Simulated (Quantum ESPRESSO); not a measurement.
# Band extrema and thermoelectric coefficients of AlGaN2 ([0001] superlattice of 1 + 1 bilayers, cell built by hand), part 4 of 6

Wanted: the gap, valleys, effective masses and constant-relaxation-time transport of AlGaN2 ([0001] superlattice of 1 + 1 bilayers, cell built by hand).

Quantum ESPRESSO 7.5; DFT PBEsol, scalar-relativistic, plane waves, GBRV ultrasoft pseudopotentials.

So far, gap on the ground-state mesh (eV): step 2 (a first look on a coarse mesh) 2.81; step 3 (relaxing the structure) 2.82. The relaxed cell has a = 3.147, c = 5.098 Å (conventional setting).

The structure was built from a prototype and need not be the compound's stable phase.

## (5) Bands over the whole zone

A mesh of 12×12×8 points at fixed density shows where the extrema lie and feeds the interpolation.

Contents of nscf.in:

```
&control
  verbosity = 'high'
   calculation = 'nscf'
   prefix = 'x'
   outdir = './tmp'
   pseudo_dir = './pseudo'
/
&system
  nbnd = 26
   ibrav = 0
   nat = 4
   ntyp = 3
   ecutwfc = 45.0
   ecutrho = 270.0
   occupations = 'fixed'
/
&electrons
  diago_full_acc = .true.
  diago_thr_init = 1.0d-9
   conv_thr = 1.0d-12
   mixing_beta = 0.7
   electron_maxstep = 100
/
ATOMIC_SPECIES
 Ga     69.7230  Ga.upf
 Al     26.9815  Al.upf
 N      14.0070  N.upf
CELL_PARAMETERS angstrom
     3.146605959    0.000000000    0.000000000
    -1.573302979    2.725040696    0.000000000
     0.000000000    0.000000000    5.097526255
ATOMIC_POSITIONS crystal
 Ga     0.333333333   0.666666667  -0.000612834
 Al     0.666666667   0.333333333   0.497128563
 N      0.333333333   0.666666667   0.384080093
 N      0.666666667   0.333333333   0.869404178
K_POINTS automatic
 12 12 8 0 0 0
```

Run with:

```console
OMP_NUM_THREADS=1 mpirun -n 4 pw.x -nk 4 -in nscf.in > nscf.out
```

What it wrote:

```text
[banner, memory and clock lines left out]
Program PWSCF v.7.5

     Atomic positions and unit cell read from directory:
     ./tmp/x.save/

     Message from routine setup:
     using ibrav=0 with symmetry is DISCOURAGED, use correct ibrav instead

     G-vector sticks info

     bravais-lattice index     =            0
     lattice parameter (alat)  =       5.9462  a.u.
     unit-cell volume          =     294.9656 (a.u.)^3
     number of atoms/cell      =            4
     number of atomic types    =            3
     number of electrons       =        32.00
     number of Kohn-Sham states=           26
     kinetic-energy cutoff     =      45.0000  Ry
     charge density cutoff     =     270.0000  Ry
     Exchange-correlation= SLA  PW   PSX  PSC
                           (   1   4  10   8   0   0   0)

     celldm(1)=   5.946223  celldm(2)=   0.000000  celldm(3)=   0.000000
     celldm(4)=   0.000000  celldm(5)=   0.000000  celldm(6)=   0.000000

     crystal axes: (cart. coord. in units of alat)
               a(1) = (   1.000000   0.000000   0.000000 )
               a(2) = (  -0.500000   0.866025   0.000000 )
               a(3) = (   0.000000   0.000000   1.620008 )

     reciprocal axes: (cart. coord. in units 2 pi/alat)
               b(1) = (  1.000000  0.577350 -0.000000 )
               b(2) = (  0.000000  1.154701  0.000000 )
               b(3) = (  0.000000 -0.000000  0.617281 )

     PseudoPot. # 1 for Ga read from file:
     ./pseudo/Ga.upf
     Pseudo is Ultrasoft + core correction, Zval = 19.0
     Using radial grid of  871 points,  6 beta functions with:
                l(1) =   0
                l(2) =   0
                l(3) =   1
                l(4) =   1
                l(5) =   2
                l(6) =   2
     Q(r) pseudized with  8 coefficients,  rinner =    1.250   1.250   1.250
                                                       1.250   1.250

     PseudoPot. # 2 for Al read from file:
     ./pseudo/Al.upf
     Pseudo is Ultrasoft + core correction, Zval =  3.0
     Using radial grid of  893 points,  3 beta functions with:
                l(1) =   0
                l(2) =   1
                l(3) =   2
     Q(r) pseudized with  8 coefficients,  rinner =    0.900   0.900   0.900
                                                       0.900   0.900

     PseudoPot. # 3 for N  read from file:
     ./pseudo/N.upf
     Pseudo is Ultrasoft + core correction, Zval =  5.0
     Using radial grid of  729 points,  4 beta functions with:
                l(1) =   0
                l(2) =   0
                l(3) =   1
                l(4) =   1
     Q(r) pseudized with  8 coefficients,  rinner =    0.900   0.900   0.900

     atomic species   valence    mass     pseudopotential
     Ga               19.00    69.72300     Ga( 1.00)
     Al                3.00    26.98150     Al( 1.00)
     N                 5.00    14.00700     N ( 1.00)

      6 Sym. Ops. (no inversion) found

   Cartesian axes

     site n.     atom                  positions (alat units)
         1        Ga     tau(   1) = (  -0.0000000   0.5773503  -0.0009928  )
         2        Al     tau(   2) = (   0.5000000   0.2886751   0.8053522  )
         3        N      tau(   3) = (  -0.0000000   0.5773503   0.6222128  )
         4        N      tau(   4) = (   0.5000000   0.2886751   1.4084416  )

   Crystallographic axes

     site n.     atom                  positions (cryst. coord.)
         1        Ga     tau(   1) = (  0.3333333  0.6666667 -0.0006128  )
         2        Al     tau(   2) = (  0.6666667  0.3333333  0.4971286  )
         3        N      tau(   3) = (  0.3333333  0.6666667  0.3840801  )
         4        N      tau(   4) = (  0.6666667  0.3333333  0.8694042  )

     number of k points=   131
                       cart. coord. in units 2pi/alat
        k(    1) = (   0.0000000   0.0000000   0.0000000), wk =   0.0017361
        k(    2) = (   0.0000000   0.0000000   0.0771601), wk =   0.0034722
        k(    3) = (   0.0000000   0.0000000   0.1543202), wk =   0.0034722
        k(    4) = (   0.0000000   0.0000000   0.2314804), wk =   0.0034722
        k(    5) = (   0.0000000   0.0000000  -0.3086405), wk =   0.0017361
        k(    6) = (   0.0000000   0.0962250   0.0000000), wk =   0.0104167
        [...]

                       cryst. coord.
        k(    1) = (   0.0000000   0.0000000   0.0000000), wk =   0.0017361
        k(    2) = (   0.0000000   0.0000000   0.1250000), wk =   0.0034722
        k(    3) = (   0.0000000   0.0000000   0.2500000), wk =   0.0034722
        k(    4) = (   0.0000000   0.0000000   0.3750000), wk =   0.0034722
        k(    5) = (   0.0000000   0.0000000  -0.5000000), wk =   0.0017361
        k(    6) = (   0.0000000   0.0833333   0.0000000), wk =   0.0104167
        [...]

     Dense  grid:    22155 G-vectors     FFT dimensions: (  32,  32,  54)

     Smooth grid:    11981 G-vectors     FFT dimensions: (  25,  25,  45)

     Dynamical RAM for                 wfc:       0.60 MB

     Dynamical RAM for     wfc (w. buffer):       0.60 MB

     Dynamical RAM for           str. fact:       1.01 MB

     Dynamical RAM for           local pot:       0.00 MB

     Dynamical RAM for          nlocal pot:       0.99 MB

     Dynamical RAM for                qrad:       3.96 MB

     Dynamical RAM for          rho,v,vnew:       2.28 MB

     Dynamical RAM for           G-vectors:       1.36 MB

     Dynamical RAM for          h,s,v(r/c):       0.12 MB

     Dynamical RAM for          <psi|beta>:       0.02 MB

     Dynamical RAM for                 psi:       1.19 MB

     Dynamical RAM for                hpsi:       1.19 MB

     Dynamical RAM for                spsi:       1.19 MB

     Dynamical RAM for      wfcinit/wfcrot:       1.21 MB

     Dynamical RAM for           addusdens:      16.14 MB

     The potential is recalculated from file :
     ./tmp/x.save/charge-density

     Starting wfcs are   24 randomized atomic wfcs +    2 random wfcs

     Band Structure Calculation
     Davidson diagonalization with overlap

     Computing kpt #:     1  of    33 on this pool

     Computing kpt #:     2  of    33 on this pool

     Computing kpt #:     3  of    33 on this pool

     Computing kpt #:     4  of    33 on this pool

     Computing kpt #:     5  of    33 on this pool

     Computing kpt #:     6  of    33 on this pool

     Computing kpt #:     7  of    33 on this pool

     Computing kpt #:     8  of    33 on this pool

     Computing kpt #:     9  of    33 on this pool

     Computing kpt #:    10  of    33 on this pool

     Computing kpt #:    11  of    33 on this pool

     Computing kpt #:    12  of    33 on this pool

     Computing kpt #:    13  of    33 on this pool

     Computing kpt #:    14  of    33 on this pool

     Computing kpt #:    15  of    33 on this pool

     Computing kpt #:    16  of    33 on this pool

[...]
Computing kpt #:    26  of    33 on this pool

     Computing kpt #:    27  of    33 on this pool

     Computing kpt #:    28  of    33 on this pool

     Computing kpt #:    29  of    33 on this pool

     Computing kpt #:    30  of    33 on this pool

     Computing kpt #:    31  of    33 on this pool

     Computing kpt #:    32  of    33 on this pool

     Computing kpt #:    33  of    33 on this pool

     ethr =  1.00E-09,  avg # of iterations = 28.4

     End of band structure calculation

          k = 0.0000 0.0000 0.0000 (  1509 PWs)   bands (ev):

   -83.2138 -83.2127 -83.2127  -6.6464  -5.3165  -4.0877  -4.0877  -3.8063
    -3.8063  -3.0335   2.3459   7.9161   7.9161   8.9183   9.0262   9.0262
    11.8508  14.4582  18.6416  19.4413  19.4413  20.7489  21.1628  21.1628
    23.5369  23.8820

          k = 0.0000 0.0000 0.0772 (  1491 PWs)   bands (ev):

   -83.2133 -83.2126 -83.2126  -6.5958  -5.3417  -4.0877  -4.0877  -3.8065
    -3.8065  -3.1531   2.5959   7.9408   7.9408   8.5150   8.9995   8.9995
    12.1912  14.4960  18.5382  19.4258  19.4258  20.3165  21.0194  21.0194
    23.8439  24.0764

          k = 0.0000 0.0000 0.1543 (  1521 PWs)   bands (ev):

   -83.2138 -83.2129 -83.2129  -6.4533  -5.4229  -4.0878  -4.0878  -3.8070
    -3.8070  -3.4200   3.2569   7.6266   8.0063   8.0063   8.9290   8.9290
    12.8830  14.5800  18.2804  19.4152  19.4152  19.4856  20.6737  20.6737
    24.4400  24.6528

          k = 0.0000 0.0000 0.2315 (  1508 PWs)   bands (ev):

   -83.2137 -83.2128 -83.2128  -6.2565  -5.5598  -4.0879  -4.0879  -3.8075
    -3.8075  -3.6613   4.1431   6.6033   8.0839   8.0839   8.8464   8.8464
    13.5523  14.6217  18.0140  18.7758  19.4591  19.4591  20.3099  20.3099
    25.1083  25.4905

     [... levels at further points cut ...]
          k =-0.2500-0.5292 0.2315 (  1492 PWs)   bands (ev):

   -83.2138 -83.2135 -83.2134  -5.4866  -4.6526  -3.9831  -3.9022  -3.8202
    -3.2220  -2.2462   2.9170   3.8714   4.9389   5.7384   7.3282   7.7951
    14.9052  15.7466  16.6190  17.2437  18.7264  19.7875  21.6521  22.9569
    23.9443  24.7930

     highest occupied, lowest unoccupied level (ev):     9.0262   11.8508

     XML data file, pseudopotentials, collected wavefunctions
```

Wall time 18 s (4 MPI ranks of Intel Xeon at 2.70GHz, shared host); peak memory 0.08 GiB.

Numbers from this step:

| Quantity | Value |
| --- | --- |
| gap on the band mesh | 2.825 eV |

[end of part 4 of 6]

[Launcher and loader lines and one remark on files are left out of these logs.]

[Logs are printed without paths, hosts, clocks, repeated set-up lines and the standing remarks that a program may print on its own settings, such as how far it seeks lower states.]

[Hosts, paths, dates, database ids (printed as entryN), source tags and the programs' standing remarks are cut or masked in the printed files.]
